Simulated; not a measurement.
# Structural relaxation of random alloy of the wurtzite AlN-BN line, x = 0.2778 (72 atoms), part 3 of 3

How does random alloy of the wurtzite AlN-BN line, x = 0.2778 (72 atoms) relax, and what do bonds, charges and levels look like afterwards?

Kohn-Sham DFT, PBE, PAW (set soft_2), plane waves.

The cell: 10 B, 36 N and 26 Al. The host structure and its lattice constant were typed by rule, without a check against the phase diagram.

So far. Step 6 (K-mesh 3×3×3): Forces differ from those of the single point at the relaxed geometry by 1.4 meV/Å r.m.s.; the energy by -0.34 meV/atom. It took 2.7 min and 9 cycles; the reference's time can't be set against it, since the two runs asked for unlike analyses. Step 7 (Coarser k-mesh (Γ alone)): Forces differ from those of the single point at the relaxed geometry by 72 meV/Å r.m.s.; the energy by +47 meV/atom, the pressure by +0.12 GPa and the gap by -0.070 eV.

### 8. Functional HSE06

HSE06 mixes in a quarter of exact exchange at short range, which counters self-interaction, at a higher cost.

This step: Kohn-Sham DFT, HSE06, PAW (set soft_2), plane waves.

Input file input.yaml:

```yaml
crystal:
  lattice:
    - [9.00874, 0.02065, -0.04014]
    - [-4.48649, 7.85824, 0.03775]
    - [-0.04323, 0.02199, 9.53492]
  atoms:
    [... the 72 atom lines of step 5 ...]
kpoints:
  mp_grid: { grid: [1, 1, 1] }
hamiltonian:
  xc: hse06
scf:
  occupations: { method: fermi_dirac, width: 0.025 }
output:
  forces: true
  stress: true
  populations: true
  dos:
    method: { smearing: { sigma: 0.08 } }
    de: 0.05
    projected: { site_lists: { Al: [Al], B: [B], "N": ["N"] } }
  eigenvalues: true
```

Run with:

```bash
> dft run input.yaml --threads 4 --pin off --max-ram 8192MiB --backend cpu --events-out ev --progress --plain --runs-dir out
```

Numbers of over 12 decimals in the logs are rounded to 6 here.

The program printed:

```text
Warning: output.stress: scf.convergence.dr2_threshold = 1e-7 eV (the SCF's general default) is looser than the 1.6e-9 eV advised for a printed stress (1e-10 eV for each atom of the cell: 72, of which 16 are counted). What an SCF threshold leaves in a stress goes as its square root, and in the free energy as the threshold itself, and one threshold admits the most on a small cell: [...]
Warning: output.stress: scf.exx.energy_threshold = 1e-6 eV is looser than the 1.6e-7 eV advised for a stress under a hybrid functional (1e-8 eV for each atom of the cell: 72, of which 16 are counted). Every SCF of the exchange loop can meet its threshold on dr2 while the loop round them stops early: [...]
exact exchange: scf.exx.singularity resolves to wigner_seitz, which cuts the screened interaction at the faces of the exchange supercell's Wigner-Seitz cell, so that each pair interacts once, at the shortest of its separations (the periodic images that this leaves out come, [...]
[...]
Crystal: 72 atoms, lattice volume = 675.870 Å³
Basis set: ecut = 420 eV, 13159 PW (Γ), exchange–correlation on 128×128×128 points (8 copies of the dense FFT grid, shifted against one another)
Bands: 216, of which v1, the nominal top of the filled ones, is band 144 counted from 1 (143 counted from 0)
Symmetry: 1 space group operations
[...]
k-points: 1
[...]
SCF iter   1: F=—  HF=-29434.868511 eV  |F-HF|=—  |Δ(HF+E_count)|=         —  Δρ=6.19e-3  dr2=6.27e-1  ethr=1.77e-3  ⟨swp⟩=14.0  Hψ=1226  notcnv=0
[...]
SCF iter   4: F=-29434.731241 eV  HF=-29434.731382 eV  |F-HF|=1.40e-4  |Δ(HF+E_count)|=   2.83e-4  Δρ=2.10e-4  dr2=3.00e-4  ethr=1.90e-6  ⟨swp⟩=5.0  Hψ=438  notcnv=0
SCF 1 stopped early in 4 iterations: F = -29434.731241 eV  dr2 = 3.00e-4
[...]
Exchange kernel: α = 0.2500, screened, ω = 0.2079 Å⁻¹, Wigner–Seitz truncation, v(0) = 839.4188 eV·Å³, q-mesh 1×1×1, nearest image of the exchange supercell L = 9.01 Å, pair-density grid 45×45×45, without the augmentation charges, whose exchange is taken in its separable form (sized by the pseudopotential files, 54×54×64 at the most)
Frozen-core exchange: fock
SCF iter   1: F=—  HF=-29447.430669 eV  |F-HF|=—  |Δ(HF+E_count)|=         —  Δρ=7.10e-3  dr2=1.94e-1  ethr=1.04e-6  ⟨swp⟩=12.0  Hψ=1318  notcnv=0
[...]
SCF iter   6: F=—  HF=-29447.443117 eV  |F-HF|=—  |Δ(HF+E_count)|=   1.01e-3  Δρ=1.08e-4  dr2=1.50e-4  ethr=2.01e-8  ⟨swp⟩=5.0  Hψ=742  notcnv=0
SCF iter   7: F=-29447.443075 eV  HF=-29447.443080 eV  |F-HF|=4.98e-6  |Δ(HF+E_count)|=   3.72e-5  Δρ=3.29e-5  dr2=1.10e-5  ethr=2.01e-8  ⟨swp⟩=3.0  Hψ=467  notcnv=0
SCF 2 stopped early in 7 iterations: F = -29447.443075 eV  dr2 = 1.10e-5
  Residual-converged pass: ⟨swp⟩=4.0  Hψ=532  notcnv=0  max |occ|·‖R‖ = 6.1e-6 eV (tolerance 6.7e-6 eV)  dr2=1.12e-5  dr2_onsite=3.67e-7  max |Δocc| = 0.0e0
[...]
hybrid outer 1: dexx = +1.067e-1 eV, tail = 7.03e-5 eV
[...]
Frozen-core exchange: fock
SCF iter   1: F=—  HF=-29447.442693 eV  |F-HF|=—  |Δ(HF+E_count)|=         —  Δρ=2.39e-5  dr2=3.74e-6  ethr=1.22e-7  ⟨swp⟩=9.0  Hψ=606  notcnv=0
[...]
SCF iter   5: F=-29447.442694 eV  HF=-29447.442694 eV  |F-HF|=1.46e-11  |Δ(HF+E_count)|=   4.11e-9  Δρ=7.32e-7  dr2=2.25e-9  ethr=6.11e-12  ⟨swp⟩=3.0  Hψ=457  notcnv=0
SCF 3 converged in 5 iterations: F = -29447.442694 eV  dr2 = 2.25e-9
[...]
hybrid outer 2: dexx = +6.971e-7 eV, tail = 8.84e-9 eV, Δε = 1.30e-3 eV (about 1.75e-5 eV left of the loop's levels), ΔF = 3.65e-3 eV/Å (tail 2.29e-4)
hybrid SCF converged: 2 outer / 12 inner (+4 warm-up), last move |dexx| = 6.97e-7 eV, tail = 8.84e-9 eV
Stability not checked: this state was not tested for a lower state beside it, because the functional holds exact exchange (a hybrid, or Hartree-Fock), whose exchange loop this test does not read (fock_operator; see scf.lower_state_search)
Free energy (F): -29447.442694 eV
Frozen-core exchange: fock
[...]
Internal energy: -29447.442694 eV  (E = F + TS)
E sigma→0 (E₀):  -29447.442694 eV
Fermi energy:    10.062183 eV
[...]
Σ components = -29447.442694   (vs F -29447.442694, Δ=0.00e0)
--- Forces (eV/Å), atoms counted from 1 ---
  atom   1  B      0.06578156     0.00096131     0.08921111
  atom   2  N      0.00859376     0.13494940    -0.13816475
  atom   3  Al     0.17030562    -0.08840924     0.07058783
  atom   4  N     -0.12884778     0.11015501    -0.04838087
[...]
atom  72  N      0.00282895    -0.01758725    -0.09707359
  max |Σ_I F_I| component: 6.14e-5 eV/Å
--- Stress (GPa, compression-positive) ---
       -5.151556       0.043627      -0.022294
        0.043630      -4.699235       0.080275
       -0.022286       0.080259      -7.504019
  P = ⅓ Tr σ = -5.7849 GPa (-57.849 kbar)
--- Band table (eV) ---
[...]
--- Löwdin populations: 72 sites ---
  site symbol       q [e]
     0      B      2.6392
     1      N      5.7068
     2     Al      1.8255
[...]
71      N      6.1189
  spilling = 0.007832 (of n_electrons = 288.000000)
```

Elapsed: 74 s, on 4 threads of Arm Neoverse V1, shared host; peak memory 1.6 GiB.

The program notes that the exchange threshold is loose for the stress and the SCF threshold is loose for the stress.

Geometry and reference: those of the coarser k-mesh.

Forces differ from the reference by 53 meV/Å r.m.s., 74 % of their size; the pressure by -5.9 GPa and the gap by +1.3 eV. It took 12 times the reference's time (shared host, so rough).

Read from the output:

| Property | Result |
| --- | --- |
| free energy | -29447.4427 eV |
| free energy per atom | -408.9923 eV/atom |
| SCF cycles | 16 |
| pressure | -5.785 GPa |
| r.m.s. force component | 0.101 eV/Å |
| longest force | 0.4256 eV/Å |
| Fermi energy | 10.06 eV |
| gap (highest filled to lowest empty level) | 4.657 eV |
| spilling of the projection | 0.007832 |

Length of the force by element and coordination:

```
element  coordination  atoms  mean length of the force (eV/Å)  spread   least   most
     Al           all     26                            0.142   0.042  0.0441  0.212
      B           all     10                            0.188   0.101  0.0811  0.426
      B             3      3                            0.317  0.0771   0.254  0.426
      B             4      7                            0.133  0.0416  0.0811  0.206
      N           all     36                            0.163   0.077  0.0209  0.402
      N             3      3                             0.32  0.0676   0.236  0.402
      N             4     33                            0.149  0.0602  0.0209  0.276
```

Löwdin charges by element and coordination (they lack the spilled electrons, 0.031 e an atom on average):

```
element  coordination  atoms  mean charge (e)  spread   least    most
     Al           all     26             1.17  0.0206    1.13    1.21
      B           all     10            0.383  0.0351   0.348   0.456
      B             3      3            0.430  0.0254   0.395   0.456
      B             4      7            0.362   0.011   0.348   0.381
      N           all     36           -0.885   0.172   -1.12   -0.48
      N             3      3           -0.655   0.148  -0.843   -0.48
      N             4     33           -0.906   0.159   -1.12  -0.538
```

Density of states as counts of states in windows of 1 eV (from the Fermi level), total and the larger projections:

```
from (eV)  to (eV)  total   N p  Al p  B p  Al s  N s
      -14      -12    0.0   0.0   0.0  0.0   0.0  0.0
      -12      -11    2.0   1.2   0.3  0.1   0.1  0.0
      -11      -10   10.4   6.6   0.6  0.4   0.6  0.4
      -10       -9   25.0  15.5   2.7  2.8   1.9  0.9
       -9       -8   33.6  22.0   4.4  1.9   3.4  1.3
       -8       -7   22.6  15.7   1.9  1.4   1.9  1.3
       -7       -6   22.1  16.3   2.1  2.3   0.7  0.4
       -6       -5   35.7  28.4   3.7  2.3   0.5  0.3
       -5       -4   40.2  34.4   3.5  1.1   0.3  0.2
       -4       -3   20.5  18.5   1.0  0.5   0.1  0.1
       -3       -2    4.0   3.6   0.1  0.1   0.0  0.1
       -2        2    0.0   0.0   0.0  0.0   0.0  0.0
        2        3   10.3   0.9   3.3  2.2   0.9  1.4
        3        4   17.6   1.6   7.8  1.8   1.0  2.9
        4        5   20.2   2.0   8.7  1.9   1.6  3.2
```

Between -22 and -14 eV lie 72 more states.

The levels nearest the highest filled one (over half full), pooled over k-points and spins:

```
level less the highest filled one (eV)  occupation
                                 -1.23           2
                                 -1.20           2
                                -0.993           2
                                -0.877           2
                                -0.312           2
                                     0           2
                                  4.66           0
                                  4.70           0
                                  4.99           0
                                  5.11           0
                                  5.21           0
                                  5.38           0
```

### 9. Functional r2SCAN (500 eV)

The meta-GGA r2SCAN uses the kinetic energy density as well as the density and its gradient. Besides, the cutoff goes from 420 to 500 eV.

This step: Kohn-Sham DFT, r2SCAN, PAW (set soft_2), plane waves.

Edit input.yaml of step 8 so:

```diff
@@ -8,5 +8,5 @@
 kpoints:
-  mp_grid: { grid: [1, 1, 1] }
+  mp_grid: { grid: [2, 2, 2] }
 hamiltonian:
-  xc: hse06
+  xc: r2scan
 scf:
```

The program printed:

```text
[...]
Crystal: 72 atoms, lattice volume = 675.870 Å³
Basis set: ecut = 500 eV, 17181 PW (Γ), exchange–correlation on 288×288×288 points (64 copies of the dense FFT grid, shifted against one another)
Bands: 216, of which v1, the nominal top of the filled ones, is band 144 counted from 1 (143 counted from 0)
Symmetry: 1 space group operations
[...]
k-points: 8
[...]
SCF iter   1: F=—  HF=-29562.349561 eV  |F-HF|=—  |Δ(HF+E_count)|=         —  Δρ=9.13e-3  dr2=8.19e-1  dr2_τ=6.48e0  ethr=1.77e-3  ⟨swp⟩=6.0  Hψ=7931  notcnv=0  defer=283
[...]
SCF iter   7: F=—  HF=-29564.789446 eV  |F-HF|=—  |Δ(HF+E_count)|=   6.41e-5  Δρ=1.19e-5  dr2=7.39e-7  dr2_τ=7.97e-8  ethr=6.35e-9  ⟨swp⟩=2.0  Hψ=2680  notcnv=0  defer=518
SCF iter   8: F=-29564.789446 eV  HF=-29564.789446 eV  |F-HF|=7.28e-10  |Δ(HF+E_count)|=   3.57e-7  Δρ=2.67e-6  dr2=3.74e-8  dr2_τ=5.02e-9  ethr=3.47e-11  ⟨swp⟩=16.1  Hψ=11418  notcnv=0
SCF 1 converged in 8 iterations: F = -29564.789446 eV  dr2 = 3.74e-8
[...]
SCF converged after 8 iterations
Free energy (F): -29564.789446 eV
[...]
Internal energy: -29564.789446 eV  (E = F + TS)
E sigma→0 (E₀):  -29564.789446 eV
Fermi energy:    10.290691 eV
[...]
Σ components = -29564.789446   (vs F -29564.789446, Δ=0.00e0)
--- Forces (eV/Å), atoms counted from 1 ---
  atom   1  B     -0.00362030    -0.02400271     0.00531532
  atom   2  N     -0.06127523     0.14654889     0.11303412
  atom   3  Al     0.08133523    -0.03864688    -0.03332711
  atom   4  N     -0.15590118     0.11505850     0.06054004
[...]
atom  72  N      0.02162820     0.01811319     0.04541821
  max |Σ_I F_I| component: 4.57e-4 eV/Å
--- Stress (GPa, compression-positive) ---
       -4.703097       0.067070       0.013996
        0.067077      -4.537557       0.063653
        0.014000       0.063643      -4.654847
  P = ⅓ Tr σ = -4.6318 GPa (-46.318 kbar)
--- Band table (eV; the first three rows and the last of 8) ---
[...]
--- Löwdin populations: 72 sites ---
  site symbol       q [e]
     0      B      2.6281
     1      N      5.7153
     2     Al      1.8277
[...]
71      N      6.1225
  spilling = 0.007668 (of n_electrons = 288.000000)
```

It took 87 s on 4 threads; peak memory 5.5 GiB; 5.7 min of CPU time.

Geometry and reference: those of the single point at the relaxed geometry.

Forces differ from those of the single point at the relaxed geometry by 81 meV/Å r.m.s.; the pressure by -4.6 GPa and the gap by +0.52 eV. It took 87 s and 8 cycles; the reference's time can't be set against it, since the two runs asked for unlike analyses.

### 10. Functional PBEsol

PBEsol restores the gradient expansion of exchange for slowly varying densities and usually gives shorter bonds in solids than PBE.

This step: Kohn-Sham DFT, PBEsol, PAW (set soft_2), plane waves.

Edit input.yaml of step 9 so:

```diff
@@ -10,3 +10,3 @@
 hamiltonian:
-  xc: r2scan
+  xc: pbesol
 scf:
```

The program printed:

```text
[...]
Crystal: 72 atoms, lattice volume = 675.870 Å³
Basis set: ecut = 420 eV, 13159 PW (Γ), exchange–correlation on 128×128×128 points (8 copies of the dense FFT grid, shifted against one another)
Bands: 216, of which v1, the nominal top of the filled ones, is band 144 counted from 1 (143 counted from 0)
Symmetry: 1 space group operations
[...]
k-points: 8
[...]
SCF iter   1: F=—  HF=-28878.055886 eV  |F-HF|=—  |Δ(HF+E_count)|=         —  Δρ=1.05e-2  dr2=9.50e-1  ethr=1.77e-3  ⟨swp⟩=6.0  Hψ=7913  notcnv=0  defer=264
[...]
SCF iter   7: F=—  HF=-28877.782110 eV  |F-HF|=—  |Δ(HF+E_count)|=   3.63e-4  Δρ=1.63e-5  dr2=1.55e-6  ethr=2.62e-9  ⟨swp⟩=2.0  Hψ=2880  notcnv=0  defer=518
SCF iter   8: F=-28877.782110 eV  HF=-28877.782110 eV  |F-HF|=9.99e-9  |Δ(HF+E_count)|=   1.39e-7  Δρ=4.31e-6  dr2=9.02e-8  ethr=3.47e-11  ⟨swp⟩=14.0  Hψ=11317  notcnv=0
SCF 1 converged in 8 iterations: F = -28877.782110 eV  dr2 = 9.02e-8
[...]
SCF converged after 8 iterations
Free energy (F): -28877.782110 eV
[...]
Internal energy: -28877.782110 eV  (E = F + TS)
E sigma→0 (E₀):  -28877.782110 eV
Fermi energy:    10.053576 eV
[...]
Σ components = -28877.782110   (vs F -28877.782110, Δ=0.00e0)
--- Forces (eV/Å), atoms counted from 1 ---
  atom   1  B      0.01638602     0.00411937    -0.00575370
  atom   2  N      0.03804025    -0.06001744    -0.02840893
  atom   3  Al     0.00319958    -0.01076156    -0.00414919
  atom   4  N      0.04612197    -0.02452680    -0.02585724
[...]
atom  72  N      0.00194465     0.00504830     0.00011315
  max |Σ_I F_I| component: 6.55e-5 eV/Å
--- Stress (GPa, compression-positive) ---
       -3.764966      -0.011624       0.013820
       -0.011621      -3.766937      -0.020438
        0.013826      -0.020452      -3.891406
  P = ⅓ Tr σ = -3.8078 GPa (-38.078 kbar)
--- Band table (eV; the first three rows and the last of 8) ---
[...]
--- Löwdin populations: 72 sites ---
  site symbol       q [e]
     0      B      2.6870
     1      N      5.6519
     2     Al      1.9027
[...]
71      N      6.0553
  spilling = 0.007101 (of n_electrons = 288.000000)
```

The job ended after 50 s (4 threads; peak memory 3.3 GiB).

Geometry and reference: those of the single point at the relaxed geometry.

Forces differ from those of the single point at the relaxed geometry by 21 meV/Å r.m.s.; the pressure by -3.8 GPa and the gap by -0.048 eV.

### 11. Cost against change

Differences are against the single point at the relaxed geometry (Kohn-Sham DFT, PBE, PAW (set soft_2), plane waves), whose r.m.s. force component is 0.00273 eV/Å. Energies are set beside the reference only for runs with its functional, potentials and electron count. Times are for 4 threads of Arm Neoverse V1, shared host. The reference's time includes grids, which some other runs skip.

```
                       run  Δ force, r.m.s. (meV/Å)  Δ energy (meV/atom)  Δ pressure (GPa)  Δ gap (eV)  cycles     time  host memory (GiB)
                 reference                        -                    -                 -           -       9     52 s                3.3
              k-mesh 3×3×3                     1.35               -0.342            0.0065       0.001       9  2.7 min                3.7
  coarser k-mesh (Γ alone)                     71.8                 47.3             0.122     -0.0701       9    6.1 s               0.78
functional r2SCAN (500 eV)                     81.1                    -             -4.63       0.524       8     87 s                5.5
         functional PBEsol                     21.1                    -             -3.81     -0.0477       8     50 s                3.3
```

### 12. Results

```
energy change in the relaxation                  : -214.3 meV/atom
r.m.s. displacement                              : 0.212 Å
largest displacement                             : 0.581 Å
free energy per atom                             : -408.8650 eV/atom
density                                          : 3.228 g/cm³
pressure                                         : 0.002392 GPa
r.m.s. force component                           : 0.00273 eV/Å
gap (highest filled to lowest empty level) : 3.421 eV
wall time of the 8 DFT runs                      : 14 min
```

Relaxation lowers the energy by 214 meV/atom and moves atoms by 0.21 Å r.m.s.; the r.m.s. force component goes from 1.6 to 0.0027 eV/Å. Displacements are taken in the final cell, so they leave out its strain. By the final cutoffs 3 of 143 bonded pairs parted and 1 joined. The cell grew by 2.3 % in volume. From the first step to the last the energy fell by 15.427 eV, across changes of basis, and the largest move was 0.58 Å (B33). The N-B bonds change most in mean length: from 1.816 Å (spread 0.028) to 1.629 Å (spread 0.085), and their number from 39 to 37. With the cutoffs above, all Al atoms have 4, 70 % of B atoms have 4 and 92 % of N atoms have 4 bonded neighbours. The highest filled and lowest empty levels differ by 3.42 eV (on the run's k-points); a semilocal functional tends to put such gaps too low.

Among the changes of functional, dispersion, potentials or spin set against this reference, functional r2SCAN (500 eV) moves the forces most, by 81 meV/Å r.m.s.

[Logs are printed without paths, hosts, clocks, repeated set-up lines and the standing remarks that a program may print on its own settings, such as how far it seeks lower states.]

[Hosts, paths, dates, database ids (printed as entryN), source tags and the programs' standing remarks are cut or masked in the printed files.]
